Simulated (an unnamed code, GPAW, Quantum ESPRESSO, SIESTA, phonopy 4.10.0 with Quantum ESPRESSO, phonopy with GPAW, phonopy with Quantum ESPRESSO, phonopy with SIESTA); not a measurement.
## LiZrBr3 (Pm-3m): zone-centre modes from displaced atoms

Is this structure of LiZrBr3 (Pm-3m) stable at the zone centre, and do the programs agree?

Main program and level: Quantum ESPRESSO 7.5; DFT LDA, scalar-relativistic, plane waves, PseudoDojo norm-conserving pseudopotentials (first level).

The structure was built from a prototype and need not be the compound's stable phase.

### Step 1. Starting point

The structure is cubic, space group Pm-3m (No. 221). Conventional cell: a = 5.013 Å, b = 5.013 Å, c = 5.013 Å, α = 90.00°, β = 90.00°, γ = 90.00°. Nearest to Li lie 12 Br at 3.54 Å. Zr has 6 Br at 2.51 Å nearest. Br has 2 Zr at 2.51 Å nearest. Farther neighbours and most contacts between anions are not listed.

### Step 2. A probe with smearing

A cheap run with smearing and empty bands tells whether the crystal has a gap, which sets the smearing width and the k meshes later on.

This step: DFT LDA, scalar-relativistic, plane waves, PAW; PAW set soft_1 (unnamed code).

The input, input.yaml:

```yaml
crystal:
  lattice:
    - [5.01297, 0.0, 0.0]
    - [0.0, 5.01297, 0.0]
    - [0.0, 0.0, 5.01297]
  atoms:
    - { symbol: Li, position: [0.0, 0.0, 0.0] }
    - { symbol: Zr, position: [0.5, 0.5, 0.5] }
    - { symbol: Br, position: [0.5, 0.0, 0.5] }
    - { symbol: Br, position: [0.5, 0.5, 0.0] }
    - { symbol: Br, position: [0.0, 0.5, 0.5] }
kpoints:
  mp_grid: { grid: [4, 4, 4] }
hamiltonian:
  xc: lda
  pseudopotentials: { kind: paw, paw: { folder: soft_1 }, xc_functional: pbe }
scf:
  occupations: { method: gaussian, width: 0.1 }
output:
  forces: true
  stress: true
  eigenvalues: true
```

Started as:

```sh
> dft run input.yaml --threads 4 --pin off --max-ram 9216MiB --backend cpu --events-out ev --progress --plain --runs-dir out
```

Numbers of over 12 decimals in the logs are rounded to 6 here.

Output:

```text
Engine: dft, aarch64-unknown-linux-gnu
Pseudopotentials: kind: paw
Pseudopotential: Li, paw, valence charge 3, recommended cutoff 420 eV (normal), soft_1/Li.paw
Pseudopotential: Zr, paw, valence charge 12, recommended cutoff 420 eV (normal), soft_1/Zr.paw
Pseudopotential: Br, paw, valence charge 7, recommended cutoff 420 eV (normal), soft_1/Br.paw
Functional definition: SPW92
  exchange = slater_x
  correlation = pw_c
Crystal: 5 atoms, lattice volume = 125.975 Å³
Basis set: ecut = 420 eV, 2517 PW (Γ)
Bands: 23, of which v1, the nominal top of the filled ones, is band 18 counted from 1 (17 counted from 0)
Symmetry: 48 space group operations
Space group: Pm-3m (ITA 221), of the structure as read, at distance tolerance 5.0e-5 Å
k-points: 10 of 64
Non-local potential: Li, projectors of the file, l = 0: 3, l = 1: 2, l = 2: 1
Non-local potential: Zr, projectors of the file, l = 0: 3, l = 1: 2, l = 2: 2, l = 3: 1
[...]
--- Forces (eV/Å), atoms counted from 1 ---
  atom   1  Li    -0.00000000     0.00000000    -0.00000000
  atom   2  Zr     0.00000000     0.00000000     0.00000000
  atom   3  Br    -0.00000000    -0.00000000     0.00000000
  atom   4  Br     0.00000000     0.00000000     0.00000000
  atom   5  Br    -0.00000000    -0.00000000     0.00000000
  max |Σ_I F_I| component: 5.06e-29 eV/Å
--- Stress (GPa, compression-positive) ---
        8.337044       0.000000       0.000000
        0.000000       8.337044       0.000000
        0.000000       0.000000       8.337044
  P = ⅓ Tr σ = 8.3370 GPa (83.370 kbar)
--- Band table (eV; the first three rows and the last of 10) ---
  k-point 0: bands = [... 14 lower, 3.6002, 3.6002, 3.6002, 6.5818, 6.5818, 6.5818, 7.1001, 8.9564, ... 1 higher]
  k-point 1: bands = [... 14 lower, 2.8164, 3.4610, 3.4610, 6.6228, 7.6391, 7.6391, 7.8032, 8.9668, ... 1 higher]
  k-point 2: bands = [... 14 lower, 2.6630, 3.4397, 3.4397, 6.6653, 8.7911, 8.7911, 8.8582, 8.9755, ... 1 higher]
  k-point 9: bands = [... 14 lower, 4.1124, 4.1124, 4.1124, 7.5998, 9.5309, 9.5309, 9.5309, 11.4783, ... 1 higher]
[key lines of the parts left out:]
SCF converged after 10 iterations
Free energy (F): -12364.615805 eV
Fermi energy:    7.756271 eV
```

Elapsed: 0.73 s, on 4 threads of Arm Neoverse V2, shared host; peak memory 0.37 GiB.

Numbers from this step:

- pressure: 8.337 GPa
- volume per atom: 25.20 Å³
- gap on the k-mesh: 0 eV

No gap opens on this mesh, so smearing is kept; the start stands at 8.3 GPa.

### Step 3. Relaxing the cell, Quantum ESPRESSO LDA

A level has its own equilibrium cell, which is sought here; levels that aren't relaxed below take the first one's cell. Plane waves with PseudoDojo NC potentials: the basis doesn't move with the atoms and converges with the cutoff.

This step: DFT LDA, scalar-relativistic, plane waves, PseudoDojo norm-conserving pseudopotentials (Quantum ESPRESSO 7.5).

The input, relax.py:

```python
import os
import numpy as np
from ase.io import read, write
from ase.calculators.espresso import Espresso, EspressoProfile
from ase.constraints import FixSymmetry
from ase.optimize import BFGS
from ase.filters import FrechetCellFilter

def calculator(label):
    return Espresso(profile=EspressoProfile(command='mpirun -n 4 pw.x -nk 4', pseudo_dir=os.path.abspath('pseudo')), directory=label,
                    pseudopotentials={'Li': 'Li.upf', 'Zr': 'Zr.upf', 'Br': 'Br.upf'}, kpts=(8, 8, 8),
                    input_data=dict(ecutwfc=77.0, ecutrho=308.0, occupations='smearing', smearing='fd', degauss=0.00735, conv_thr=1e-10,
                                    mixing_beta=0.7, electron_maxstep=200, tprnfor=True, tstress=True, disk_io='none'))

atoms = read('POSCAR')
atoms.set_constraint(FixSymmetry(atoms, symprec=1e-3))
atoms.calc = calculator('relax')
opt = BFGS(FrechetCellFilter(atoms), trajectory='relax.traj')
if not opt.run(fmax=0.002, steps=80):
    raise RuntimeError('relaxation not converged')
print('cell', atoms.cell.cellpar().round(4), 'volume per atom', round(atoms.get_volume() / len(atoms), 4))
```

The input, POSCAR:

```
Li Zr Br
 1.0000000000000000
     5.0129700000000001    0.0000000000000000    0.0000000000000000
     0.0000000000000000    5.0129700000000001    0.0000000000000000
     0.0000000000000000    0.0000000000000000    5.0129700000000001
 Li  Zr  Br 
   1   1   3
Direct
  0.0000000000000000  0.0000000000000000  0.0000000000000000
  0.5000000000000000  0.5000000000000000  0.5000000000000000
  0.5000000000000000  0.0000000000000000  0.5000000000000000
  0.5000000000000000  0.5000000000000000  0.0000000000000000
  0.0000000000000000  0.5000000000000000  0.5000000000000000
```

Started as:

```sh
> python relax.py
```

Output:

```text
[clock times left out]
Step          Energy          fmax
BFGS:    0    -2865.348799        1.233569
BFGS:    1    -2865.410964        1.117746
BFGS:    2    -2865.723059        0.147886
BFGS:    3    -2865.729663        0.021852
BFGS:    4    -2865.729822        0.000580
cell [ 5.2365  5.2365  5.2365 90.     90.     90.    ] volume per atom 28.7178
```

Step by step:

```
step  energy less that of the first step (eV)  volume (Å³)
   1                                   0.0000       125.98
   2                                  -0.0622       127.31
   3                                  -0.3743       140.99
   4                                  -0.3809       143.20
   5                                  -0.3810       143.59
```

```
conventional cell, symmetrised  before  after   change
                         a (Å)   5.013  5.236   +4.5 %
                         b (Å)   5.013  5.236   +4.5 %
                         c (Å)   5.013  5.236   +4.5 %
              volume (Å³/atom)   25.20  28.72  +14.0 %
```

Final coordinates:

```
CELL_PARAMETERS angstrom
5.23649 0.00000 0.00000
0.00000 5.23649 0.00000
0.00000 0.00000 5.23649
ATOMIC_POSITIONS crystal
Li 0.00000 0.00000 0.00000
Zr 0.50000 0.50000 0.50000
Br 0.50000 0.00000 0.50000
Br 0.50000 0.50000 0.00000
Br 0.00000 0.50000 0.50000
```

Numbers from this step:

```
volume per atom : 28.72 Å³
```

The cutoff is raised for this step, since the stress converges more slowly than the forces and a low one would shrink the cell.

### Step 4. Displaced cells, Quantum ESPRESSO LDA (own cell)

At the zone centre all cells move alike, so single atoms of the unit cell are moved, by 0.01 Å along the few directions that symmetry leaves unlike.

The input, forces.py:

```python
import os
import numpy as np
from ase.io import read, write
from ase.calculators.espresso import Espresso, EspressoProfile
from glob import glob

def calculator(label):
    return Espresso(profile=EspressoProfile(command='mpirun -n 4 pw.x -nk 4', pseudo_dir=os.path.abspath('pseudo')), directory=label,
                    pseudopotentials={'Li': 'Li.upf', 'Zr': 'Zr.upf', 'Br': 'Br.upf'}, kpts=(8, 8, 8),
                    input_data=dict(ecutwfc=66.0, ecutrho=264.0, occupations='smearing', smearing='fd', degauss=0.00735, conv_thr=1e-10,
                                    mixing_beta=0.7, electron_maxstep=200, tprnfor=True, tstress=False, disk_io='none'))

forces = []
for name in sorted(glob('POSCAR-*')):
    atoms = read(name, format='vasp')
    atoms.calc = calculator(name.replace('POSCAR', 'disp'))
    forces.append(atoms.get_forces())
    print(name, 'energy', round(atoms.get_potential_energy(), 6), 'eV  largest force', round(float(abs(forces[-1]).max()), 5), 'eV/A', flush=True)
np.save('forces.npy', np.array(forces))
```

The input, POSCAR:

```
Li Zr Br
 1.0000000000000000
     5.2364914999999996    0.0000000000000000    0.0000000000000000
     0.0000000000000000    5.2364914999999996    0.0000000000000000
     0.0000000000000000    0.0000000000000000    5.2364914999999996
 Li  Zr  Br 
   1   1   3
Direct
  0.0000000000000000  0.0000000000000000  0.0000000000000000
  0.5000000000000000  0.5000000000000000  0.5000000000000000
  0.5000000000000000  0.0000000000000000  0.5000000000000000
  0.5000000000000000  0.5000000000000000  0.0000000000000000
  0.0000000000000000  0.5000000000000000  0.5000000000000000
```

The input, displace.py:

```python
import phonopy
from phonopy.interface.calculator import read_crystal_structure, write_supercells_with_displacements

cell, info = read_crystal_structure('POSCAR', interface_mode='vasp')
ph = phonopy.Phonopy(cell, supercell_matrix=[1, 1, 1], primitive_matrix='P')
ph.generate_displacements(distance=0.01)
write_supercells_with_displacements('vasp', ph.supercell, ph.supercells_with_displacements)
ph.save('phonopy_disp.yaml')
print(len(ph.supercells_with_displacements), 'displaced supercells of', len(ph.supercell), 'atoms')
```

Started as:

```sh
> python displace.py
> python forces.py
```

Output:

```text
POSCAR-001 energy -2865.726924 eV  largest force 0.00587 eV/A
POSCAR-002 energy -2865.726335 eV  largest force 0.11188 eV/A
POSCAR-003 energy -2865.726581 eV  largest force 0.08434 eV/A
```

The largest force components lie between 0.0059 and 0.11 eV/Å.

### Step 5. From forces to phonons, Quantum ESPRESSO LDA (own cell)

Forces over shifts give the constants, symmetry fills in the rest, and the drift of the forces is removed so that the acoustic modes vanish at Γ.

The input, phonons.py:

```python
import numpy as np
import phonopy

ph = phonopy.load('phonopy_disp.yaml', produce_fc=False, is_nac=False)
f = np.load('forces.npy')
ph.forces = f - f.mean(axis=1, keepdims=True)
ph.produce_force_constants()
ph.symmetrize_force_constants()
ph.run_qpoints([[0, 0, 0]])
print('THz', np.round(ph.qpoints.frequencies[0], 3))
ph.set_irreps([0, 0, 0], degeneracy_tolerance=0.05)
ph.show_irreps()
```

Started as:

```sh
> python phonons.py
```

Output:

```text
THz [-4.621 -4.621 -4.621 -0.    -0.     0.     1.136  1.136  1.136  2.513
  2.513  2.513  7.963  7.963  7.963]

-------------------------------
  Irreducible representations
-------------------------------
q-point: [0. 0. 0.]
Point group: m-3m
Point group at q-point: m-3m

Original rotation matrices:

     1         2         3         4         5         6
 --------  --------  --------  --------  --------  --------
  1  0  0  -1  0  0   0 -1  0   0  1  0  -1  0  0   1  0  0
  0  1  0   0 -1  0   1  0  0  -1  0  0   0 -1  0   0  1  0
  0  0  1   0  0 -1   0  0  1   0  0 -1   0  0  1   0  0 -1

     7         8         9        10        11        12
 --------  --------  --------  --------  --------  --------
  0  1  0   0 -1  0   1  0  0  -1  0  0   0 -1  0   0  1  0
 -1  0  0   1  0  0   0 -1  0   0  1  0  -1  0  0   1  0  0
  0  0  1   0  0 -1   0  0 -1   0  0  1   0  0 -1   0  0  1

    13        14        15        16        17        18
 --------  --------  --------  --------  --------  --------
 -1  0  0   1  0  0   0  1  0   0 -1  0   0  0  1   0  0 -1
  0  1  0   0 -1  0   1  0  0  -1  0  0   1  0  0  -1  0  0
  0  0 -1   0  0  1   0  0 -1   0  0  1   0  1  0   0 -1  0

    19        20        21        22        23        24
 --------  --------  --------  --------  --------  --------
  0  0  1   0  0 -1   0  0  1   0  0 -1   0  0  1   0  0 -1
  0 -1  0   0  1  0  -1  0  0   1  0  0   0  1  0   0 -1  0
  1  0  0  -1  0  0   0 -1  0   0  1  0  -1  0  0   1  0  0

    25        26        27        28        29        30
 --------  --------  --------  --------  --------  --------
  0  0 -1   0  0  1   0  0 -1   0  0  1   0  0 -1   0  0  1
  1  0  0  -1  0  0   0 -1  0   0  1  0  -1  0  0   1  0  0
  0 -1  0   0  1  0  -1  0  0   1  0  0   0  1  0   0 -1  0

    31        32        33        34        35        36
 --------  --------  --------  --------  --------  --------
  0  0 -1   0  0  1   0  1  0   0 -1  0   1  0  0  -1  0  0
[...]
37        38        39        40        41        42
 --------  --------  --------  --------  --------  --------
[...]
43        44        45        46        47        48
 --------  --------  --------  --------  --------  --------
[...]
Transformation matrix:

 1.000  0.000  0.000
 0.000  1.000  0.000
 0.000  0.000  1.000

Rotation matrices after transformation matrix:

     E         i        C4        S4       C4^2       sgh
 --------  --------  --------  --------  --------  --------
[...]
C4        S4       C4^2       sgh       C2        sgd
 --------  --------  --------  --------  --------  --------
[...]
C4^2       sgh       C2        sgd       C3        S6
 --------  --------  --------  --------  --------  --------
[...]
C2        sgd       C3        S6        C4        S4
 --------  --------  --------  --------  --------  --------
[...]
C3        S6        C2        sgd       C3        S6
 --------  --------  --------  --------  --------  --------
[...]
C4        S4        C3        S6        C4        S4
 --------  --------  --------  --------  --------  --------
[...]
0  1  0   0 -1  0   0  0  1   0  0 -1   0  0  1   0  0 -1
  1  0  0  -1  0  0   1  0  0  -1  0  0   0 -1  0   0  1  0

    C3        S6        C2        sgd       C3        S6
 --------  --------  --------  --------  --------  --------
  0 -1  0   0  1  0  -1  0  0   1  0  0   0 -1  0   0  1  0
  0  0  1   0  0 -1   0  0  1   0  0 -1   0  0 -1   0  0  1
 -1  0  0   1  0  0   0  1  0   0 -1  0   1  0  0  -1  0  0

    C2        sgd       C3        S6        C4        S4
 --------  --------  --------  --------  --------  --------
 -1  0  0   1  0  0   0  1  0   0 -1  0   1  0  0  -1  0  0
  0  0 -1   0  0  1   0  0 -1   0  0  1   0  0 -1   0  0  1
  0 -1  0   0  1  0  -1  0  0   1  0  0   0  1  0   0 -1  0

Character table:

  1 (  -4.621): T1u
    ( 3,   0.0) ( 3, 180.0) ( 1,   0.0) ( 1, 180.0) ( 1, 180.0) ( 1,   0.0)
    ( 1,   0.0) ( 1, 180.0) ( 1, 180.0) ( 1,   0.0) ( 1, 180.0) ( 1,   0.0)
    ( 1, 180.0) ( 1,   0.0) ( 1, 180.0) ( 1,   0.0) ( 0,   0.0) ( 0,   0.0)
    ( 1, 180.0) ( 1,   0.0) ( 0,   0.0) ( 0,   0.0) ( 1,   0.0) ( 1, 180.0)
    ( 0,   0.0) ( 0,   0.0) ( 1, 180.0) ( 1,   0.0) ( 0,   0.0) ( 0,   0.0)
    ( 1,   0.0) ( 1, 180.0) ( 0,   0.0) ( 0,   0.0) ( 1,   0.0) ( 1, 180.0)
    ( 0,   0.0) ( 0,   0.0) ( 1, 180.0) ( 1,   0.0) ( 0,   0.0) ( 0,   0.0)
    ( 1, 180.0) ( 1,   0.0) ( 0,   0.0) ( 0,   0.0) ( 1,   0.0) ( 1, 180.0)

  4 (  -0.000): T1u
    ( 3,   0.0) ( 3, 180.0) ( 1,   0.0) ( 1, 180.0) ( 1, 180.0) ( 1,   0.0)
    ( 1,   0.0) ( 1, 180.0) ( 1, 180.0) ( 1,   0.0) ( 1, 180.0) ( 1,   0.0)
    ( 1, 180.0) ( 1,   0.0) ( 1, 180.0) ( 1,   0.0) ( 0,   0.0) ( 0,   0.0)
    ( 1, 180.0) ( 1,   0.0) ( 0,   0.0) ( 0,   0.0) ( 1,   0.0) ( 1, 180.0)
    ( 0,   0.0) ( 0,   0.0) ( 1, 180.0) ( 1,   0.0) ( 0,   0.0) ( 0,   0.0)
    ( 1,   0.0) ( 1, 180.0) ( 0,   0.0) ( 0,   0.0) ( 1,   0.0) ( 1, 180.0)
    ( 0,   0.0) ( 0,   0.0) ( 1, 180.0) ( 1,   0.0) ( 0,   0.0) ( 0,   0.0)
    ( 1, 180.0) ( 1,   0.0) ( 0,   0.0) ( 0,   0.0) ( 1,   0.0) ( 1, 180.0)

  7 (   1.136): T2u
[...]
10 (   2.513): T1u
[...]
13 (   7.963): T1u
    ( 3,   0.0) ( 3, 180.0) ( 1,   0.0) ( 1, 180.0) ( 1, 180.0) ( 1,   0.0)
    ( 1,   0.0) ( 1, 180.0) ( 1, 180.0) ( 1,   0.0) ( 1, 180.0) ( 1,   0.0)
    ( 1, 180.0) ( 1,   0.0) ( 1, 180.0) ( 1,   0.0) ( 0,   0.0) ( 0,   0.0)
    ( 1, 180.0) ( 1,   0.0) ( 0,   0.0) ( 0,   0.0) ( 1,   0.0) ( 1, 180.0)
    ( 0,   0.0) ( 0,   0.0) ( 1, 180.0) ( 1,   0.0) ( 0,   0.0) ( 0,   0.0)
    ( 1,   0.0) ( 1, 180.0) ( 0,   0.0) ( 0,   0.0) ( 1,   0.0) ( 1, 180.0)
    ( 0,   0.0) ( 0,   0.0) ( 1, 180.0) ( 1,   0.0) ( 0,   0.0) ( 0,   0.0)
    ( 1, 180.0) ( 1,   0.0) ( 0,   0.0) ( 0,   0.0) ( 1,   0.0) ( 1, 180.0)
```

Numbers from this step:

```yaml
highest_optical_zone_centre_mode_no_lo_to_term: 265.6 cm⁻¹
lowest_optical_zone_centre_mode: -154.2 cm⁻¹
```

No LO-TO term; unit eigenvectors of the mass-weighted matrix. The modes at Γ (shares of kinetic energy by element, %) (negative means imaginary):

```
mode  frequency (cm⁻¹)  symmetry  Li %  Zr %  Br %
   1            -154.2       T1u    97     0     3
   2            -154.2       T1u    97     0     3
   3            -154.2       T1u    97     0     3
   4               0.0       T1u     2    27    71
   5               0.0       T1u     2    27    71
   6               0.0       T1u     2    27    71
   7              37.9       T2u     0     0   100
   8              37.9       T2u     0     0   100
   9              37.9       T2u     0     0   100
  10              83.8       T1u     1    29    71
  11              83.8       T1u     1    29    71
  12              83.8       T1u     1    29    71
  13             265.6       T1u     0    44    56
  14             265.6       T1u     0    44    56
  15             265.6       T1u     0    44    56
```

Displacements in mode 3 (-154.2 cm⁻¹), the largest set to 1:
```
Li1  0.00 -0.07  1.00
Zr2  0.00  0.00 -0.01
Br3  0.00  0.00 -0.04
Br4  0.00  0.00 -0.01
Br5  0.00  0.00 -0.04
```

Displacements in mode 8 (37.9 cm⁻¹), the largest set to 1:
```
Li1  0.00  0.00  0.00
Zr2  0.00  0.00  0.00
Br3 -0.10  0.00 -1.00
Br4  0.10  1.00  0.00
Br5  0.00 -1.00  1.00
```

The lowest optical mode at Γ is imaginary, 154i cm⁻¹.

(Continued in part 2 of 3.)

[Host names and launcher messages were left out of these logs when they were recorded.]

[Logs are printed without paths, hosts, clocks, repeated set-up lines and the standing remarks that a program may print on its own settings, such as how far it seeks lower states.]

[Hosts, paths, dates, database ids (printed as entryN), source tags and the programs' standing remarks are cut or masked in the printed files.]
